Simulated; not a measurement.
# Moving the knobs of a GW run on Si2WN4 (MoSi2N4-type monolayer)

Aim: change settings of a G0W0 run on Si2WN4 (MoSi2N4-type monolayer) and see what moves.

Program: an electronic-structure code. Level of theory: G0W0 on PBE, plane waves, PAW; PAW set soft_1. Results are calculated unless marked as measured.

In doubt: GW ran without a cut-off Coulomb interaction for the vacuum (step 4), so the values of those runs are not to be relied on.

### 1. Set-up

The cell holds 7 atoms: 1 W, 4 N and 2 Si. Cell: a = 2.914 Å, b = 2.914 Å, c = 37.200 Å, α = 90.0°, β = 90.0°, γ = 120.0°. It derives from N4Si2W1. Vacuum lies along c.

As a file:

```xyz
7
Lattice="2.9140 0.0000 0.0000 -1.4570 2.5236 0.0000 0.0000 0.0000 37.2000" Properties=species:S:1:pos:R:3
W     0.0000    0.0000   18.6000
N     0.0000    1.6824   19.8542
N     0.0000    1.6824   17.3458
Si    0.0000    1.6824   21.6019
Si    0.0000    1.6824   15.5981
N     1.4570    0.8412   22.1060
N     1.4570    0.8412   15.0940
```

The structure was relaxed with PBE. The runs that relaxed it are not among those shown. Spin-orbit coupling is left out unless a step names it. The Coulomb interaction is cut off across the vacuum.

### 2. The base run: 6×6×1 mesh, 187 empty bands, screening to 45 eV, PAW set soft_1 files

G0W0 replaces the xc potential by the self-energy, built once from these orbitals. Only a window of levels is corrected, while the sums run over the empty bands that the input names. This step takes PAW set soft_1 files.

Contents of input.yaml:

```yaml
crystal:
  lattice:
    - [2.9139583244, 0.0, 0.0]
    - [-1.4569791622, 2.5235619345, 0.0]
    - [0.0, 0.0, 37.2]
  atoms:
    - { symbol: W, position: [0.0, 0.0, 0.5] }
    - { symbol: "N", position: [0.3333333333, 0.6666666667, 0.5337160717] }
    - { symbol: "N", position: [0.3333333333, 0.6666666667, 0.4662839283] }
    - { symbol: Si, position: [0.3333333333, 0.6666666667, 0.5806952339] }
    - { symbol: Si, position: [0.3333333333, 0.6666666667, 0.4193047661] }
    - { symbol: "N", position: [0.6666666667, 0.3333333333, 0.5942480184] }
    - { symbol: "N", position: [0.6666666667, 0.3333333333, 0.4057519816] }
  periodic: [true, true, false]
kpoints:
  mp_grid: { grid: [6, 6, 1] }
hamiltonian:
  xc: pbe
  pseudopotentials: { kind: paw, paw: { folder: soft_1 } }
scf:
  occupations: { method: fixed }
gw:
  n_empty_bands: 187
  ecut_chi: 45.0
  qp_bands: [v2, c2]
  qp_kpoints: band_edges
  screening: { model: contour_deformation }
```

On the command line:

```
> dft run input.yaml --threads 3 --pin off --max-ram 92160MiB --backend cuda --events-out ev --progress --plain --runs-dir out --devices 1 --max-vram 13GiB
```

Numbers of over 12 decimals in the logs are rounded to 6 here.

The program printed:

```text
GPUs: using 1 of 1 available (devices: 1).
Engine: dft, x86_64-unknown-linux-gnu
Pseudopotentials: kind: paw
Pseudopotential: W, paw, valence charge 14, recommended cutoff 420 eV (normal), soft_1/W.paw
Pseudopotential: N, paw, valence charge 5, recommended cutoff 420 eV (normal), soft_1/N.paw
Pseudopotential: Si, paw, valence charge 4, recommended cutoff 420 eV (normal), soft_1/Si.paw
Functional definition: PBE
  parameter kappa = 0.804
  parameter beta = 0.066725
  exchange = pbe_x(kappa = kappa, mu = beta*pi^2/3)
  correlation = pbe_c(beta = beta)
device memory: the entry about to start is reckoned to put 2.5 GiB on a device that reports 58.2 GiB free (of which the cap on the GPU budget leaves the run 13.0 GiB)
GPU FFT provider: cuFFT
GPU libraries: cuBLAS 13.8.2, cuFFT 12.4.0, cuSOLVER 12.3.4
Crystal: 7 atoms, lattice volume = 273.552 Å³
Basis set: ecut = 420 eV, 5309 PW (Γ)
Bands: 28, of which v1, the nominal top of the filled ones, is band 21 counted from 1 (20 counted from 0)
Symmetry: 12 space group operations
Space group: P-6m2 (ITA 187), of the structure as read, at distance tolerance 6.5e-5 Å
k-points: 7 of 36 (time reversal used)
Non-local potential: W, projectors of the file, l = 0: 3, l = 1: 2, l = 2: 2, l = 3: 1
Non-local potential: N, projectors of the file, l = 0: 2, l = 1: 2, l = 2: 1
Non-local potential: Si, projectors of the file, l = 0: 2, l = 1: 2, l = 2: 1
PAW form: soft (Blöchl's): semilocal exchange-correlation on the pseudo side does not see the compensation charge
PAW one-centre angular grid: W, 590 points (default); XC on 64 Gauss nodes
PAW one-centre angular grid: N, 110 points (default); XC on 64 Gauss nodes
PAW one-centre angular grid: Si, 110 points (default); XC on 64 Gauss nodes
Initial density: superposition of atomic densities (neutral atoms: chi_scale 0, normalization atom)
Initial wavefunctions: pseudopotential atomic-orbital guess
GPU buffer pool allocated for 100000 grid points (all kernels)
GPU transforms: local potential and band sums: pruned to the plane-wave sphere, on 20×20×250
Functional: x = pbe(κ = 0.804, μ = 0.219515), c = pbe(β = 0.066725)
SCF iter   1: F=—  HF=-13207.501433 eV  |F-HF|=—  |Δ(HF+E_count)|=         —  Δρ=9.32e-2  dr2=2.64e1  ethr=3.10e-3  ⟨swp⟩=7.4  Hψ=1293  notcnv=0  defer=31
preconditioner: auto → Resta (q_TF=auto, 1.996 Å⁻¹)  ε∞=1.9  [insulator: Δε(μ)=2.406 eV  Ē_g=13.637 eV  n_scr=22 (ndim 8)  ℏωp=13.1 eV  f_vac=0.709  ε∞_Penn≈1.9  vacuum switching on, ρ_ref=1.3e-2 e/Å³]
SCF iter   2: F=—  HF=-13201.163283 eV  |F-HF|=—  |Δ(HF+E_count)|=    6.34e0  Δρ=4.44e-2  dr2=6.37e0  ethr=3.10e-3  ⟨swp⟩=6.0  Hψ=862  notcnv=0  defer=35
[...]
E_vpaw       = -246.972277  (= ΣTr[D̂ρ^β])
  E_aug_tail   = 0.003757  (compensation charges beyond the density's cutoff)
  E_ewald      = 70149.635103
  E_smearing   = -0.000000  (= −TS)
  E_closure    = -0.000000  (closes the sum)
  Σ components = -13200.048460   (vs F -13200.048460, Δ=0.00e0)
--- Band table (eV; the first three rows and the last of 7) ---
  k-point 0: bands = [... 17 lower, -7.8858, -7.8858, -7.7455, -5.1168, -2.2252, -2.2252, -1.5613 (-1.5613°), -1.5500 (-1.5500°), ... 3 higher]
  k-point 1: bands = [... 17 lower, -8.3647, -8.3479, -7.6164, -5.7503, -2.3828, -2.1916, -1.6522, -0.8532 (-0.8532°), ... 3 higher]
  k-point 2: bands = [... 17 lower, -8.4805, -7.8636, -7.5485, -6.5187, -2.0816, -2.0514, -1.7331, -1.1078, ... 3 higher]
  k-point 6: bands = [... 17 lower, -8.5144, -7.9064, -7.6164, -5.4183, -3.0682, -0.5009, -0.0430, 0.2013, ... 3 higher]
  ° read free of the cell's end (the report's vacuum.weakly_bound_levels)
--- G₀W₀: contour deformation, 6 samples at zero and on the imaginary axis and 2 off it, 36 q-points, 187 empty bands' worth ---
  eigenvalues of the whole cell's RPA ε∞ on this k-mesh (on a slab, of 1 + 4πα/V) = 1.2059, 3.0279, 3.0279; static W/v taken at q = 0 is 0.496194
  bands read: the sum over 208 bands ends inside a degenerate multiplet in 1 slot, whose members it reads at an even weight; the widest, k=0: bands 208 to 209 (counted from 1) at 1/2 each
  gw.qp_kpoints: band_edges: 6 of 7 stored k-points solved, in 1 pass; an edge of the gap read off the rows below is read off those points alone
    valence top: of the k-points left out ik 4 came nearest to being solved in a further pass, in band 21 (counted from 1, as in the quasiparticle table): it holds the edge there only if its correction is more favourable than any solved in that band by at least 1.306 eV; those differ by 0.251 eV
    conduction bottom: of the k-points left out ik 4 came nearest to being solved in a further pass, in band 22 (counted from 1, as in the quasiparticle table): it holds the edge there only if its correction is more favourable than any solved in that band by at least 0.767 eV; those differ by 0.268 eV
    ik  band        ε_KS         Σx   Σc(E_QP)       V_xc       Z   E_QP_lin       E_QP  E_QP is
     0    20     -7.7455   -21.1065     3.6669   -17.1818  0.7684    -8.0046    -8.0033  root
     0    21     -5.1168   -20.5334     1.3039   -19.3995  0.7783    -4.9472    -4.9468  root
     0    22     -2.2252   -15.1837    -3.4562   -19.8892  0.7718    -0.9392    -0.9758  root
     0    23     -2.2252   -15.1837    -3.4562   -19.8892  0.7718    -0.9392    -0.9758  root
     1    20     -7.6164   -21.5511     3.7049   -17.6850  0.7668    -7.7781    -7.7777  root
     1    21     -5.7503   -20.5437     1.6701   -18.9662  0.7731    -5.6577    -5.6576  root
     1    22     -2.3828   -14.1218    -3.4932   -18.7605  0.7813    -1.2087    -1.2373  root
     1    23     -2.1916   -15.4415    -3.5657   -20.2328  0.7722    -0.9308    -0.9660  root
[...]
6    20     -7.6164   -21.1410     3.6045   -17.1057  0.7653    -8.0512    -8.0472  root
     6    21     -5.4183   -20.7444     1.4365   -19.5200  0.7779    -5.2068    -5.2062  root
     6    22     -3.0682   -16.6555    -3.0424   -20.7773  0.7780    -1.9664    -1.9888  root
     6    23     -0.5009   -15.2403    -4.6362   -21.0491  0.7550     0.7179     0.6717  root
[key lines of the parts left out:]
SCF converged after 10 iterations
Free energy (F): -13200.048460 eV
Fermi energy:    -5.116804 eV
```

It took 12 s on 1 × NVIDIA H100 80GB HBM3 (shared by 6 runs) with 3 threads of AMD EPYC 7R13 (Zen 3), shared host; peak memory 1.3 GiB.

Reading the cycles: dr2 is the Hartree energy of the density residual (eV), the measure of convergence; HF is the Harris–Foulkes estimate of the energy, which meets the free energy F at convergence.

Numbers from this step:

* bands summed: 208
* plane waves in the screening matrix: 215
* q-points in the mesh: 36
* G0W0 gap on the mesh: 2.958 eV
* k of the valence top: 0, 0, 0
* k of the conduction bottom: 0.3333, 0.3333, 0
* starting gap on the mesh: 2.049 eV
* Z at the valence top: 0.7783
* Z at the conduction bottom: 0.7780
* least direct G0W0 gap on the computed points: 3.217 eV

The gap on the mesh goes from 2.05 eV to 2.96 eV, a correction of +0.91 eV. Between the two edge states, bare exchange in place of the xc potential would open the gap by 5.26 eV, and correlation takes back 4.35 eV.

### 3. Variant: taller cell

The cell differs from the one that the last finished run ended in (c 37.200 → 49.200 Å).

Contents of input.yaml:

```yaml
crystal:
  lattice:
    - [2.9139583244, 0.0, 0.0]
    - [-1.4569791622, 2.5235619345, 0.0]
    - [0.0, 0.0, 49.2]
  atoms:
    - { symbol: W, position: [0.0, 0.0, 0.5] }
    - { symbol: "N", position: [0.3333333333, 0.6666666667, 0.5254926396] }
    - { symbol: "N", position: [0.3333333333, 0.6666666667, 0.4745073604] }
    - { symbol: Si, position: [0.3333333333, 0.6666666667, 0.5610134695] }
    - { symbol: Si, position: [0.3333333333, 0.6666666667, 0.4389865305] }
    - { symbol: "N", position: [0.6666666667, 0.3333333333, 0.5712606969] }
    - { symbol: "N", position: [0.6666666667, 0.3333333333, 0.4287393031] }
  periodic: [true, true, false]
kpoints:
  mp_grid: { grid: [6, 6, 1] }
hamiltonian:
  xc: pbe
  pseudopotentials: { kind: paw, paw: { folder: soft_1 } }
scf:
  occupations: { method: fixed }
gw:
  n_empty_bands: 247
  ecut_chi: 45.0
  qp_bands: [v2, c2]
  qp_kpoints: band_edges
  screening: { model: contour_deformation }
```

The program printed:

```text
GPUs: using 1 of 1 available (devices: 1).
[...]
GPU FFT provider: cuFFT
GPU libraries: cuBLAS 13.8.2, cuFFT 12.4.0, cuSOLVER 12.3.4
Crystal: 7 atoms, lattice volume = 361.795 Å³
Basis set: ecut = 420 eV, 7017 PW (Γ)
Bands: 28, of which v1, the nominal top of the filled ones, is band 21 counted from 1 (20 counted from 0)
[... 1 set-up line as in the run before ...]
[...]
k-points: 7 of 36 (time reversal used)
[...]
GPU buffer pool allocated for 144000 grid points (all kernels)
[...]
SCF iter   1: F=—  HF=-13207.503837 eV  |F-HF|=—  |Δ(HF+E_count)|=         —  Δρ=8.11e-2  dr2=2.64e1  ethr=3.10e-3  ⟨swp⟩=7.4  Hψ=1303  notcnv=0  defer=33
[...]
SCF iter  10: F=-13200.048463 eV  HF=-13200.048463 eV  |F-HF|=3.04e-8  |Δ(HF+E_count)|=   4.72e-7  Δρ=3.49e-6  dr2=4.18e-8  ethr=2.38e-10  ⟨swp⟩=23.1  Hψ=1680  notcnv=0
SCF 1 converged in 10 iterations: F = -13200.048463 eV  dr2 = 4.18e-8
[...]
NSCF: frozen V_eff on 7 k-points
[...]
G₀W₀ screening: q 1/7
[... further progress lines ...]
SCF converged after 10 iterations
Free energy (F): -13200.048463 eV
[...]
Internal energy: -13200.048463 eV  (E = F + TS)
E sigma→0 (E₀):  -13200.048463 eV
Fermi energy:    -5.116711 eV
[...]
--- Band table (eV; the first three rows and the last of 7) ---
  k-point 0: bands = [... 17 lower, -7.8859, -7.8859, -7.7453, -5.1167, -2.2252, -2.2252, -1.5611 (-1.5611°), -1.5500 (-1.5500°), ... 3 higher]
  k-point 1: bands = [... 17 lower, -8.3647, -8.3478, -7.6163, -5.7502, -2.3828, -2.1916, -1.6522, -0.8532 (-0.8532°), ... 3 higher]
  k-point 2: bands = [... 17 lower, -8.4804, -7.8636, -7.5484, -6.5187, -2.0815, -2.0513, -1.7331, -1.1078, ... 3 higher]
  k-point 6: bands = [... 17 lower, -8.5145, -7.9064, -7.6164, -5.4183, -3.0682, -0.5009, -0.0430, 0.2014, ... 3 higher]
  ° read free of the cell's end (the report's vacuum.weakly_bound_levels)
[...]
0    20     -7.7453   -21.1065     3.6640   -17.1817  0.7684    -8.0075    -8.0062  root
     0    21     -5.1167   -20.5334     1.2997   -19.3995  0.7783    -4.9512    -4.9509  root
     0    22     -2.2252   -15.1837    -3.4593   -19.8892  0.7718    -0.9426    -0.9790  root
     0    23     -2.2252   -15.1837    -3.4593   -19.8892  0.7718    -0.9426    -0.9790  root
     1    20     -7.6163   -21.5512     3.7020   -17.6849  0.7667    -7.7810    -7.7805  root
     1    21     -5.7502   -20.5437     1.6664   -18.9662  0.7731    -5.6615    -5.6613  root
     1    22     -2.3828   -14.1220    -3.4966   -18.7607  0.7812    -1.2124    -1.2407  root
     1    23     -2.1916   -15.4415    -3.5690   -20.2328  0.7722    -0.9343    -0.9693  root
[...]
6    20     -7.6164   -21.1409     3.6025   -17.1057  0.7653    -8.0531    -8.0491  root
     6    21     -5.4183   -20.7444     1.4330   -19.5200  0.7779    -5.2103    -5.2097  root
     6    22     -3.0682   -16.6554    -3.0465   -20.7773  0.7780    -1.9706    -1.9928  root
     6    23     -0.5009   -15.2402    -4.6401   -21.0489  0.7550     0.7135     0.6677  root
```

The job ended after 16 s (1 × NVIDIA H100 80GB HBM3 (shared by 6 runs) with 3 threads; peak memory 1.4 GiB; 18 s of CPU time).

The G0W0 gap on the mesh is 2.958 eV.

Against the base:

```csv
setting,base,variant
empty bands,187,247
cell height (Å),37.2,49.2
```

```csv
quantity,variant,base
starting gap on the mesh,2.049,2.049
G0W0 gap on the mesh,2.958,2.958
least direct G0W0 gap on the computed points,3.217,3.217
Z at the valence top,0.778,0.778
Z at the conduction bottom,0.778,0.778
```

### 4. Variant: repeated sheets, Coulomb interaction not cut

The cell differs from the one that the last finished run ended in (c 49.200 → 31.000 Å).

Contents of input.yaml:

```yaml
crystal:
  lattice:
    - [2.9139583244, 0.0, 0.0]
    - [-1.4569791622, 2.5235619345, 0.0]
    - [0.0, 0.0, 31.0]
  atoms:
    - { symbol: W, position: [0.0, 0.0, 0.5] }
    - { symbol: "N", position: [0.3333333333, 0.6666666667, 0.540459286] }
    - { symbol: "N", position: [0.3333333333, 0.6666666667, 0.459540714] }
    - { symbol: Si, position: [0.3333333333, 0.6666666667, 0.5968342806] }
    - { symbol: Si, position: [0.3333333333, 0.6666666667, 0.4031657194] }
    - { symbol: "N", position: [0.6666666667, 0.3333333333, 0.6130976221] }
    - { symbol: "N", position: [0.6666666667, 0.3333333333, 0.3869023779] }
  periodic: [true, true, true]
kpoints:
  mp_grid: { grid: [6, 6, 1] }
hamiltonian:
  xc: pbe
  pseudopotentials: { kind: paw, paw: { folder: soft_1 } }
scf:
  occupations: { method: fixed }
gw:
  n_empty_bands: 156
  ecut_chi: 45.0
  qp_bands: [v2, c2]
  qp_kpoints: band_edges
  screening: { model: contour_deformation }
```

The program printed:

```text
GPUs: using 1 of 1 available (devices: 1).
[...]
GPU FFT provider: cuFFT
GPU libraries: cuBLAS 13.8.2, cuFFT 12.4.0, cuSOLVER 12.3.4
Crystal: 7 atoms, lattice volume = 227.960 Å³
Basis set: ecut = 420 eV, 4423 PW (Γ)
Bands: 28, of which v1, the nominal top of the filled ones, is band 21 counted from 1 (20 counted from 0)
[... 1 set-up line as in the run before ...]
[...]
k-points: 7 of 36 (time reversal used)
[...]
GPU buffer pool allocated for 86400 grid points (all kernels)
[...]
SCF iter   1: F=—  HF=-13207.505390 eV  |F-HF|=—  |Δ(HF+E_count)|=         —  Δρ=1.02e-1  dr2=2.63e1  ethr=3.10e-3  ⟨swp⟩=5.6  Hψ=1075  notcnv=0  defer=30
[...]
SCF iter   9: F=-13200.048433 eV  HF=-13200.048433 eV  |F-HF|=7.02e-9  |Δ(HF+E_count)|=   9.46e-7  Δρ=4.44e-6  dr2=3.73e-8  ethr=2.38e-10  ⟨swp⟩=14.9  Hψ=1254  notcnv=0
SCF 1 converged in 9 iterations: F = -13200.048433 eV  dr2 = 3.73e-8
[...]
G₀W₀ screening: q 1/7
[... further progress lines ...]
SCF converged after 9 iterations
Free energy (F): -13200.048433 eV
[...]
Internal energy: -13200.048433 eV  (E = F + TS)
E sigma→0 (E₀):  -13200.048433 eV
Fermi energy:    0.469065 eV
[...]
--- Band table (eV; the first three rows and the last of 7) ---
  k-point 0: bands = [... 17 lower, -2.3000, -2.3000, -2.1595, 0.4691, 3.3606, 3.3606, 4.0246, 4.0358, ... 3 higher]
  k-point 1: bands = [... 17 lower, -2.7789, -2.7620, -2.0304, -0.1645, 3.2030, 3.3942, 3.9336, 4.7326, ... 3 higher]
  k-point 2: bands = [... 17 lower, -2.8945, -2.2778, -1.9625, -0.9329, 3.5043, 3.5344, 3.8526, 4.4780, ... 3 higher]
  k-point 6: bands = [... 17 lower, -2.9286, -2.3205, -2.0305, 0.1675, 2.5176, 5.0848, 5.5428, 5.7872, ... 3 higher]
[...]
0    20     -2.1595   -21.1258     3.7411   -17.1816  0.7677    -2.3633    -2.3625  root
     0    21      0.4691   -20.5567     1.4016   -19.3994  0.7778     0.7127     0.7134  root
     0    22      3.3606   -15.1680    -3.4534   -19.8892  0.7713     4.6657     4.6284  root
     0    23      3.3606   -15.1680    -3.4534   -19.8892  0.7713     4.6657     4.6284  root
     1    20     -2.0304   -21.5720     3.7809   -17.6848  0.7661    -2.1369    -2.1367  root
     1    21     -0.1645   -20.5575     1.7629   -18.9662  0.7725     0.0068     0.0072  root
     1    22      3.2030   -14.0977    -3.4940   -18.7605  0.7807     4.4011     4.3717  root
     1    23      3.3942   -15.4284    -3.5603   -20.2328  0.7717     4.6741     4.6383  root
[...]
6    20     -2.0305   -21.1566     3.6800   -17.1057  0.7647    -2.4043    -2.4014  root
     6    21      0.1675   -20.7583     1.5272   -19.5201  0.7773     0.4554     0.4564  root
     6    22      2.5176   -16.6538    -3.0251   -20.7773  0.7775     3.6389     3.6160  root
     6    23      5.0848   -15.2271    -4.6291   -21.0491  0.7545     6.3255     6.2777  root
```

Run time: 11 s. Hardware: 1 × NVIDIA H100 80GB HBM3 (shared by 6 runs) with 3 threads; peak memory 1.2 GiB.

Against the base:

```csv
setting,base,variant
empty bands,187,156
cell height (Å),37.2,31.0
Coulomb cut-off,across the vacuum,none
```

```csv
quantity,variant,base
starting gap on the mesh,2.048,2.049
G0W0 gap on the mesh,2.903,2.958
least direct G0W0 gap on the computed points,3.160,3.217
Z at the valence top,0.778,0.778
Z at the conduction bottom,0.777,0.778
```

### 5. What came out

| Property | Result |
| --- | --- |
| base | 2.96 eV, 12 s |
| taller cell | 2.96 eV, 16 s |
| repeated sheets, Coulomb interaction not cut | 2.90 eV, 11 s |

**Reading.** Taller cell: the gap moves by +0.00 eV. The variant differs from the base in empty bands and cell height together, so the change can't be laid to one of them. Repeated sheets, Coulomb interaction not cut: the gap moves by −0.06 eV; such settings are too crude to quote. The variant differs from the base in empty bands, cell height and Coulomb cut-off together, so the change can't be laid to one of them. All runs here use a coarse mesh and modest cutoffs; they test settings and are not final values. The mesh in the plane is coarse for a sheet; gap and any exciton binding can still move on denser ones. The many-body steps are scalar-relativistic: spin-orbit coupling is not in them.

[Paths, hosts, dates, memory and timing lines, banners, echoed tables and standing remarks are left out of the program output.]

[Logs are printed without paths, hosts, clocks, repeated set-up lines and the standing remarks that a program may print on its own settings, such as how far it seeks lower states.]

[Runs of the session that timed out or met a known fault of the program may be left out.]

[Cells called generated may have been cut or substituted from an entry of the Crystallography Open Database or the Materials Project.]

[Hosts, paths, dates, database ids (printed as entryN), source tags and the programs' standing remarks are cut or masked in the printed files.]
